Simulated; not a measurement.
# 5-layer In2S2 (AB) in a perpendicular field

Wanted: the out-of-plane response of the 5-layer In2S2 (AB). A positive field points along +c.

Calculated with an electronic-structure code; plane-wave DFT, PBE-D3(BJ), built-in PAW.

## 1. Set-up

The cell holds 20 atoms: 10 S and 10 In. Cell: a = 3.900 Å, b = 3.900 Å, c = 105.163 Å, α = 90.0°, β = 90.0°, γ = 120.0°. Regions: layer 1: In2S2, 4 atoms (2 S and 2 In); layer 2: In2S2, 4 atoms (2 S and 2 In); layer 3: In2S2, 4 atoms (2 S and 2 In); layer 4: In2S2, 4 atoms (2 S and 2 In); layer 5: In2S2, 4 atoms (2 S and 2 In). Vacuum lies along c.

## 2. Relaxation

The starting cell is a guess, so the in-plane lattice and the atoms are relaxed first, with the slab cut off from its images along the normal.

File input.yaml:

```yaml
crystal:
  lattice:
    - [3.9, 0.0, 0.0]
    - [-1.95, 3.3774990748, 0.0]
    - [0.0, 0.0, 105.1627804878]
  atoms:
    - { symbol: S, position: [0.3333333333, 0.6666666667, 0.3237837555] }
    - { symbol: In, position: [0.0, 0.0, 0.334113247] }
    - { symbol: In, position: [0.0, 0.0, 0.3611189993] }
    - { symbol: S, position: [0.3333333333, 0.6666666667, 0.3714484908] }
    - { symbol: S, position: [0.6666666667, 0.3333333333, 0.3999756939] }
    - { symbol: In, position: [0.3333333333, 0.6666666667, 0.4103051854] }
    - { symbol: In, position: [0.3333333333, 0.6666666667, 0.4373109377] }
    - { symbol: S, position: [0.6666666667, 0.3333333333, 0.4476404292] }
    - { symbol: S, position: [0.3333333333, 0.6666666667, 0.4761676323] }
    - { symbol: In, position: [0.0, 0.0, 0.4864971239] }
    - { symbol: In, position: [0.0, 0.0, 0.5135028761] }
    - { symbol: S, position: [0.3333333333, 0.6666666667, 0.5238323677] }
    - { symbol: S, position: [0.6666666667, 0.3333333333, 0.5523595708] }
    - { symbol: In, position: [0.3333333333, 0.6666666667, 0.5626890623] }
    - { symbol: In, position: [0.3333333333, 0.6666666667, 0.5896948146] }
    - { symbol: S, position: [0.6666666667, 0.3333333333, 0.6000243061] }
    - { symbol: S, position: [0.3333333333, 0.6666666667, 0.6285515092] }
    - { symbol: In, position: [0.0, 0.0, 0.6388810007] }
    - { symbol: In, position: [0.0, 0.0, 0.665886753] }
    - { symbol: S, position: [0.3333333333, 0.6666666667, 0.6762162445] }
  periodic: [true, true, false]
kpoints:
  mp_grid: { grid: [12, 12, 1] }
hamiltonian:
  xc: pbe
  dispersion: d3bj
scf:
  occupations: { method: fermi_dirac, width: 0.05 }
  convergence: { dr2_threshold: 1.0e-09 }
relax:
  f_tol: 0.004
  max_steps: 90
  cell: {}
output:
  write_potential: true
  write_density: true
  volumetric_format: npy
```

The run is started by

```bash
$ dft run input.yaml --threads 4 --pin off --max-ram 16384MiB --backend cpu --events-out ev --progress --plain --runs-dir out
```

Numbers of over 12 decimals in the logs are rounded to 6 here.

What it wrote:

```text
Warning: relax.cell: scf.convergence.dr2_threshold = 1e-9 eV is looser than the 9.02973140352e-11 eV advised for a relaxation that steers and ends on the stress (1e-10 eV for each atom of the cell: 20, times the square of relax.cell.stress_2d_tol = 0.05 N/m over 47.1 Å (the atoms' height at the walk's start and 5 Å past either face), 1.062e-2 GPa, over a crystal's default 0.05). What an SCF threshold leaves in a stress goes as its square root, and in the free energy as the threshold itself, and one threshold admits the most on a small cell: [figures from the program's tests cut] Set scf.convergence.dr2_threshold to 9.02973140352e-11 eV or tighter. [rest of the remark cut]
Engine: dft, aarch64-unknown-linux-gnu
Pseudopotentials: kind: paw
Pseudopotential: S, paw, valence charge 6, recommended cutoff 420 eV (normal), S.paw
Pseudopotential: In, paw, valence charge 13, recommended cutoff 420 eV (normal), In.paw
Functional definition: PBE
  parameter kappa = 0.804
  parameter beta = 0.066725
  exchange = pbe_x(kappa = kappa, mu = beta*pi^2/3)
  correlation = pbe_c(beta = beta)
Crystal: 20 atoms, lattice volume = 1385.230 Å³
Basis set: ecut = 420 eV, 27411 PW (Γ), exchange–correlation on 54×54×1440 points (8 copies of the dense FFT grid, shifted against one another)
Bands: 115, of which v1, the nominal top of the filled ones, is band 95 counted from 1 (94 counted from 0)
Symmetry: 12 space group operations
Space group: P-6m2 (ITA 187), of the structure as read, at distance tolerance 1.1e-4 Å
k-points: 19 of 144 (time reversal used)
Non-local potential: S, projectors of the file, l = 0: 2, l = 1: 2, l = 2: 2
Non-local potential: In, projectors of the file, l = 0: 2, l = 1: 2, l = 2: 2, l = 3: 2
PAW form: soft (Blöchl's): semilocal exchange-correlation on the pseudo side does not see the compensation charge
PAW one-centre angular grid: S, 110 points (default); XC on 64 Gauss nodes
PAW one-centre angular grid: In, 590 points (default); XC on 64 Gauss nodes
Initial density: superposition of atomic densities (neutral atoms: chi_scale 0, normalization atom), corrected by the library's trained network
Initial wavefunctions: pseudopotential atomic-orbital guess
Functional: x = pbe(κ = 0.804, μ = 0.219515), c = pbe(β = 0.066725)
SCF iter   1: F=—  HF=-65014.547661 eV  |F-HF|=—  |Δ(HF+E_count)|=         —  Δρ=1.10e-3  dr2=5.00e-2  ethr=1.77e-3  ⟨swp⟩=11.3  Hψ=13236  notcnv=0  defer=51
preconditioner: auto → Resta (q_TF=auto, 1.959 Å⁻¹)  ε∞=2.0  [insulator: Δε(μ)=0.749 eV  Ē_g=13.500 eV  σ=0.050 eV  W_gap=1.00  n_scr=190 (ndim 8)  ℏωp=13.8 eV  f_vac=0.616  D(μ)=0.00/eV (n_scr^D=0)  ε∞_Penn≈2.0  vacuum switching on, ρ_ref=1.3e-2 e/Å³]
SCF iter   2: F=—  HF=-65014.539857 eV  |F-HF|=—  |Δ(HF+E_count)|=   7.80e-3  Δρ=4.59e-4  dr2=2.15e-2  ethr=2.63e-5  ⟨swp⟩=3.4  Hψ=5163  notcnv=0  defer=195
SCF iter   3: F=—  HF=-65014.538290 eV  |F-HF|=—  |Δ(HF+E_count)|=   1.57e-3  Δρ=2.86e-4  dr2=5.35e-3  ethr=1.13e-5  ⟨swp⟩=2.2  Hψ=2665  notcnv=0  defer=195
SCF iter   4: F=—  HF=-65014.538428 eV  |F-HF|=—  |Δ(HF+E_count)|=   1.38e-4  Δρ=1.64e-4  dr2=3.76e-4  ethr=2.81e-6  ⟨swp⟩=2.6  Hψ=2547  notcnv=0  defer=195
SCF iter   5: F=—  HF=-65014.539128 eV  |F-HF|=—  |Δ(HF+E_count)|=   7.00e-4  Δρ=6.89e-5  dr2=1.90e-4  ethr=1.98e-7  ⟨swp⟩=3.0  Hψ=4238  notcnv=0  defer=195
SCF iter   6: F=—  HF=-65014.539231 eV  |F-HF|=—  |Δ(HF+E_count)|=   1.03e-4  Δρ=3.61e-5  dr2=6.16e-5  ethr=9.99e-8  ⟨swp⟩=2.6  Hψ=3488  notcnv=0  defer=195
SCF iter   7: F=—  HF=-65014.539057 eV  |F-HF|=—  |Δ(HF+E_count)|=   1.74e-4  Δρ=1.46e-5  dr2=5.54e-6  ethr=3.24e-8  ⟨swp⟩=3.1  Hψ=4003  notcnv=0  defer=195
SCF iter   8: F=—  HF=-65014.539319 eV  |F-HF|=—  |Δ(HF+E_count)|=   2.62e-4  Δρ=6.37e-6  dr2=9.32e-7  ethr=2.91e-9  ⟨swp⟩=2.2  Hψ=3803  notcnv=0  defer=195
SCF iter   9: F=—  HF=-65014.539319 eV  |F-HF|=—  |Δ(HF+E_count)|=   7.58e-7  Δρ=2.30e-6  dr2=1.91e-7  ethr=4.90e-10  ⟨swp⟩=2.8  Hψ=4261  notcnv=0  defer=195
SCF iter  10: F=—  HF=-65014.539319 eV  |F-HF|=—  |Δ(HF+E_count)|=   2.35e-8  Δρ=6.68e-7  dr2=1.08e-8  ethr=1.01e-10  ⟨swp⟩=2.9  Hψ=4678  notcnv=0  defer=195
SCF iter  11: F=-65014.539319 eV  HF=-65014.539319 eV  |F-HF|=2.09e-9  |Δ(HF+E_count)|=   1.54e-8  Δρ=1.91e-7  dr2=7.00e-10  ethr=1.00e-12  ⟨swp⟩=9.1  Hψ=18838  notcnv=0
SCF 1 converged in 11 iterations: F = -65014.539319 eV  dr2 = 7.00e-10
  greatest PAW one-centre occupation: 0.982 electrons in one spin orbital (limit 2), on the In atom at site 18 (counted from 0), in its partial waves of l = 2
relax step   1: F+E_penalty+E_count = -65014.53931945 eV  Δ(F+E_penalty+E_count) = +0.000e0 eV  max|allowed force component| = 7.876e-1 eV/Å  Δτ_max = 0.0000 Å  P = +6.988 N/m  Ω = 1385.230 Å³  fix = [c, alpha, beta]  reactions: c +0.000 N/m  (11 SCF iters, accepted)
Crystal: 20 atoms, lattice volume = 1355.456 Å³
Basis set: ecut = 420 eV, 26655 PW (Γ), exchange–correlation on 54×54×1440 points (8 copies of the dense FFT grid, shifted against one another)
Initial density: handed on by an earlier stage of this run
Initial wavefunctions: those handed on with the density
iter 1 solved again at ethr=1.87e-4 eV; its pass at ethr=3.10e-3 eV (dr2=3.56e-1 eV) is discarded
SCF iter   1: F=—  HF=-65014.691628 eV  |F-HF|=—  |Δ(HF+E_count)|=         —  Δρ=4.38e-3  dr2=3.60e-1  ethr=1.87e-4  ⟨swp⟩=4.6  Hψ=13502  notcnv=0  defer=2
preconditioner: auto → Resta (q_TF=auto, 1.966 Å⁻¹)  ε∞=2.1  [insulator: Δε(μ)=1.098 eV  Ē_g=13.363 eV  σ=0.050 eV  W_gap=1.00  n_scr=178 (ndim 8)  ℏωp=13.9 eV  f_vac=0.617  D(μ)=0.00/eV (n_scr^D=0)  ε∞_Penn≈2.1  vacuum switching on, ρ_ref=1.3e-2 e/Å³]
SCF iter   2: F=—  HF=-65014.615637 eV  |F-HF|=—  |Δ(HF+E_count)|=   7.60e-2  Δρ=2.42e-3  dr2=7.31e-2  ethr=1.87e-4  ⟨swp⟩=4.7  Hψ=4717  notcnv=0  defer=13
SCF iter   3: F=—  HF=-65014.602671 eV  |F-HF|=—  |Δ(HF+E_count)|=   1.30e-2  Δρ=1.12e-3  dr2=2.82e-2  ethr=3.85e-5  ⟨swp⟩=3.0  Hψ=4655  notcnv=0  defer=57
SCF iter   4: F=—  HF=-65014.601959 eV  |F-HF|=—  |Δ(HF+E_count)|=   7.11e-4  Δρ=3.99e-4  dr2=3.05e-2  ethr=1.49e-5  ⟨swp⟩=2.9  Hψ=3690  notcnv=0  defer=79
SCF iter   5: F=—  HF=-65014.599013 eV  |F-HF|=—  |Δ(HF+E_count)|=   2.95e-3  Δρ=1.77e-4  dr2=4.44e-4  ethr=1.49e-5  ⟨swp⟩=2.0  Hψ=2620  notcnv=0  defer=83
SCF iter   6: F=—  HF=-65014.599162 eV  |F-HF|=—  |Δ(HF+E_count)|=   1.50e-4  Δρ=6.83e-5  dr2=4.53e-4  ethr=2.34e-7  ⟨swp⟩=3.1  Hψ=4641  notcnv=0  defer=70
SCF iter   7: F=—  HF=-65014.599124 eV  |F-HF|=—  |Δ(HF+E_count)|=   3.86e-5  Δρ=3.43e-5  dr2=4.10e-5  ethr=2.34e-7  ⟨swp⟩=2.3  Hψ=2575  notcnv=0  defer=70
[...]
relax step   7: F+E_penalty+E_count = -65014.82230438 eV  Δ(F+E_penalty+E_count) = -1.745e-4 eV  max|allowed force component| = 2.142e-3 eV/Å  Δτ_max = 0.0177 Å  P = -0.070 N/m  Ω = 1371.984 Å³  energy of the carried Pulay correction = +1.059e-3 eV  fix = [c, alpha, beta]  reactions: c -0.000 N/m  (9 SCF iters, accepted)
[...]
relax step   8: F+E_penalty+E_count = -65014.82236526 eV  Δ(F+E_penalty+E_count) = -6.088e-5 eV  max|allowed force component| = 1.389e-3 eV/Å  Δτ_max = 0.0089 Å  P = -0.029 N/m  Ω = 1371.568 Å³  energy of the carried Pulay correction = +1.093e-3 eV  fix = [c, alpha, beta]  reactions: c -0.000 N/m  (9 SCF iters, accepted)
Initial wavefunctions: pseudopotential atomic-orbital guess (no wavefunctions were taken with the density)
iter 1 solved again at ethr=1.71e-7 eV; its pass at ethr=3.10e-3 eV (dr2=3.24e-4 eV) is discarded
SCF iter   1: F=—  HF=-65014.821438 eV  |F-HF|=—  |Δ(HF+E_count)|=         —  Δρ=9.47e-6  dr2=2.22e-7  ethr=1.71e-7  ⟨swp⟩=6.2  Hψ=22958  notcnv=0
SCF iter   2: F=—  HF=-65014.821312 eV  |F-HF|=—  |Δ(HF+E_count)|=   1.26e-4  Δρ=4.42e-6  dr2=4.87e-8  ethr=1.17e-10  ⟨swp⟩=4.4  Hψ=7342  notcnv=0
SCF iter   3: F=—  HF=-65014.821312 eV  |F-HF|=—  |Δ(HF+E_count)|=   6.57e-8  Δρ=1.10e-6  dr2=9.47e-8  ethr=2.56e-11  ⟨swp⟩=2.2  Hψ=4185  notcnv=0
SCF iter   4: F=—  HF=-65014.821312 eV  |F-HF|=—  |Δ(HF+E_count)|=   4.44e-9  Δρ=6.87e-7  dr2=1.96e-8  ethr=2.56e-11  ⟨swp⟩=2.9  Hψ=2978  notcnv=0
SCF iter   5: F=—  HF=-65014.821312 eV  |F-HF|=—  |Δ(HF+E_count)|=   1.82e-9  Δρ=2.22e-7  dr2=1.56e-9  ethr=1.03e-11  ⟨swp⟩=2.1  Hψ=3568  notcnv=0
SCF iter   6: F=-65014.821312 eV  HF=-65014.821312 eV  |F-HF|=1.64e-9  |Δ(HF+E_count)|=   1.00e-9  Δρ=5.20e-8  dr2=1.23e-10  ethr=1.00e-12  ⟨swp⟩=14.5  Hψ=17122  notcnv=0
SCF 9 converged in 6 iterations: F = -65014.821312 eV  dr2 = 1.23e-10
relax step   9: F+E_penalty+E_count = -65014.82131162 eV  Δ(F+E_penalty+E_count) = +1.054e-3 eV  max|allowed force component| = 1.342e-3 eV/Å  Δτ_max = 0.0000 Å  P = -0.034 N/m  Ω = 1371.568 Å³  fix = [c, alpha, beta]  reactions: c -0.000 N/m  stress off target by 3.37e-2 N/m on what of the cell is left free  SCF on the basis re-selected at this cell (its energy is not comparable with the rows above)  (6 SCF iters)
basis re-selected at this cell: Δ(F+E_penalty+E_count) = +1.054e-3 eV, ΔP = -0.005 N/m vs the last step (what re-selecting the basis moved, of the pressure what is left beyond the Pulay correction that the steps carried, after the strain that the cell walked since its last selection, with what the two solves' SCF thresholds leave and, on support functions, any second-order correction that the steps lacked; it is no m [...]
WARN: The output density's exchange-correlation potential varies sharply where the density is thin. Do not read a vacuum level from v_tot or v_xc, or from such a field of the output density. On a cell that repeats whose density bears no net charge and no dipole along the vacuum's axis use v_es (v_loc + v_h of the components); under efield.dipole_correction with no amplitude use v_es + v_field, which holds any externa [...]
SCF converged after 6 iterations
Free energy (F): -65014.821312 eV
Harris-Foulkes:  -65014.821312 eV  (|F-HF|=1.64e-9)
Internal energy: -65014.821308 eV  (E = F + TS)
E sigma→0 (E₀):  -65014.821310 eV
Entropy (-TS):   -0.000003 eV (-0.000 meV/atom)
Fermi energy:    -5.302639 eV
--- Per-component energies (eV) ---
  E_band       = -2988.234594
  E_kinetic    = 3492.273892
  E_local      = -3265154.788772  (includes V_loc(G=0)·N_el)
  E_nonlocal   = 3961.974677
  E_hartree    = 1629833.128972
  E_xc         = -3118.749701
  E_vxc        = -1860.349152  (∫ρ·V_xc dr)
  E_paw        = -47559.143860  (= ΣΔE_a)
  E_vpaw       = -3093.600737  (= ΣTr[D̂ρ^β])
  E_aug_tail   = 0.000276  (compensation charges beyond the density's cutoff)
  E_ewald      = 1613535.823872
  E_disp       = -5.340665  (pairwise vdW)
  E_smearing   = -0.000003  (= −TS)
  E_closure    = -0.000000  (closes the sum)
  Σ components = -65014.821312   (vs F -65014.821312, Δ=0.00e0)
--- Forces (eV/Å), atoms counted from 1 ---
  atom   1  S      0.00000000     0.00000000     0.00029920
  atom   2  In    -0.00000000    -0.00000000    -0.00134221
  atom   3  In    -0.00000000    -0.00000000     0.00103070
  atom   4  S      0.00000000     0.00000000     0.00004619
  atom   5  S      0.00000000     0.00000000    -0.00001698
  atom   6  In    -0.00000000    -0.00000000    -0.00082934
  atom   7  In     0.00000000    -0.00000000     0.00120217
  atom   8  S      0.00000000     0.00000000     0.00014026
  atom   9  S      0.00000000     0.00000000     0.00018593
  atom  10  In     0.00000000    -0.00000000    -0.00094928
  atom  11  In     0.00000000    -0.00000000     0.00094928
  atom  12  S      0.00000000     0.00000000    -0.00018593
  atom  13  S      0.00000000     0.00000000    -0.00014026
  atom  14  In     0.00000000    -0.00000000    -0.00120217
  atom  15  In     0.00000000    -0.00000000     0.00082934
  atom  16  S      0.00000000     0.00000000     0.00001698
  atom  17  S      0.00000000     0.00000000    -0.00004619
  atom  18  In    -0.00000000    -0.00000000    -0.00103070
  atom  19  In    -0.00000000    -0.00000000     0.00134221
  atom  20  S      0.00000000     0.00000000    -0.00029920
  max |Σ_I F_I| component: 3.89e-16 eV/Å
--- 2D stress c σ (N/m, compression-positive) ---
       -0.033697       0.000000       0.000000
        0.000000      -0.033697       0.000000
        0.000000       0.000000       0.000000
  P = ½ c Tr σ = -0.0337 N/m
--- Band table (eV; the first three rows and the last of 19) ---
  k-point 0: bands = [... 91 lower, -6.8023, -6.5056, -6.1350, -5.8327, -4.8784, -4.6505, -4.3970, -4.1064, ... 16 higher]
  k-point 1: bands = [... 91 lower, -6.6206, -6.3665, -6.0667, -5.8374, -4.4906, -4.3344, -4.1451, -3.9059, ... 16 higher]
  k-point 2: bands = [... 91 lower, -6.5102, -6.3044, -6.0983, -5.9617, -3.8590, -3.7863, -3.6989, -3.5673, ... 16 higher]
  k-point 18: bands = [... 91 lower, -7.3088, -7.3083, -7.1574, -7.1129, -3.7643, -3.7125, -3.6818, -3.6636, ... 16 higher]
  the weakly bound empty levels are not read free of the cell's end (no_gap_told)
--- Relaxed structure (8 steps of the walk, 8 accepted, 1 SCFs on fresh bases) ---
  F+E_penalty+E_count = -65014.82131162 eV   max|allowed force component| = 1.342e-3 eV/Å   (the final SCF, on the basis selected at the relaxed cell)
  cell:  # Å, volume = 1371.5683 Å³
    - [3.880721, 0, 0.0]
    - [-1.940360, 3.360803, 0.0]
    - [0.0, 0.0, 105.1627804878]
  atoms:
    - { symbol: S, position: [0.333333, 0.666667, 0.322460] }
    - { symbol: In, position: [-1.4802973661453364e-17, -3.145631903018445e-17, 0.333777] }
    - { symbol: In, position: [-1.4802973661453327e-17, -3.145631903018445e-17, 0.360382] }
    - { symbol: S, position: [0.333333, 0.666667, 0.371628] }
    - { symbol: S, position: [0.666667, 0.333333, 0.399022] }
    - { symbol: In, position: [0.333333, 0.666667, 0.410266] }
    - { symbol: In, position: [0.333333, 0.666667, 0.436857] }
    - { symbol: S, position: [0.666667, 0.333333, 0.448102] }
    - { symbol: S, position: [0.333333, 0.666667, 0.475465] }
    - { symbol: In, position: [-1.4802973661453318e-17, -3.145631903018445e-17, 0.486704] }
    - { symbol: In, position: [-1.4802973661453315e-17, -3.1456319030184443e-17, 0.513296] }
    - { symbol: S, position: [0.333333, 0.666667, 0.524535] }
    - { symbol: S, position: [0.666667, 0.333333, 0.551898] }
    - { symbol: In, position: [0.333333, 0.666667, 0.563143] }
    - { symbol: In, position: [0.333333, 0.666667, 0.589734] }
    - { symbol: S, position: [0.666667, 0.333333, 0.600978] }
    - { symbol: S, position: [0.333333, 0.666667, 0.628372] }
    - { symbol: In, position: [-1.4802973661453324e-17, -3.145631903018445e-17, 0.639618] }
    - { symbol: In, position: [-1.4802973661453364e-17, -3.145631903018445e-17, 0.666223] }
    - { symbol: S, position: [0.333333, 0.666667, 0.677540] }
```

Wall time 36 min (4 threads of Arm Neoverse N1, shared host); peak memory 4.7 GiB; 2.4 h of CPU time.

The steps of the relaxation:

```csv
step,energy less that of the first step (eV),largest force component (eV/Å),volume (Å³)
1,0.0000,0.7876,1385.23
2,-0.0599,0.9383,1355.46
3,-0.2772,0.0732,1373.54
4,-0.2820,0.0090,1370.24
5,-0.2826,0.0024,1372.25
6,-0.2828,0.0061,1372.70
7,-0.2830,0.0021,1371.98
8,-0.2830,0.0014,1371.57
9*,-0.2820,0.0013,1371.57
```

Relaxation steps marked * repeat the geometry before them on a plane-wave basis chosen anew for their cell, so energy and pressure can jump there.

Forces are held to the 12 operations that the run works with; a distortion that breaks them can't arise in this run.

```csv
cell as run,before,after,change
a (Å),3.900,3.881,-0.5 %
b (Å),3.900,3.881,-0.5 %
```

The atoms that moved most (Å, along periodic axes as changes of fractional coordinates times the final cell, across vacuum about the mean position):

```csv
atom,dx,dy,dz,length
S1,0.000,0.000,-0.139,0.139
S20,0.000,0.000,0.139,0.139
S16,0.000,0.000,0.100,0.100
S5,0.000,0.000,-0.100,0.100
In18,0.000,0.000,0.078,0.078
In3,0.000,0.000,-0.078,0.078
S12,0.000,0.000,0.074,0.074
S9,0.000,0.000,-0.074,0.074
```

The lattice constant a goes from 3.900 to 3.881 Å.

(Continued in part 2 of 2.)

[Logs are printed without paths, hosts, clocks, repeated set-up lines and the standing remarks that a program may print on its own settings, such as how far it seeks lower states.]

[Hosts, paths, dates, database ids (printed as entryN), source tags and the programs' standing remarks are cut or masked in the printed files.]

[Maps of the electrostatic potential energy from the program leave out the sawtooth potential of an applied field or a dipole correction, so their vacuum need not be flat; planar profiles and work functions include it.]
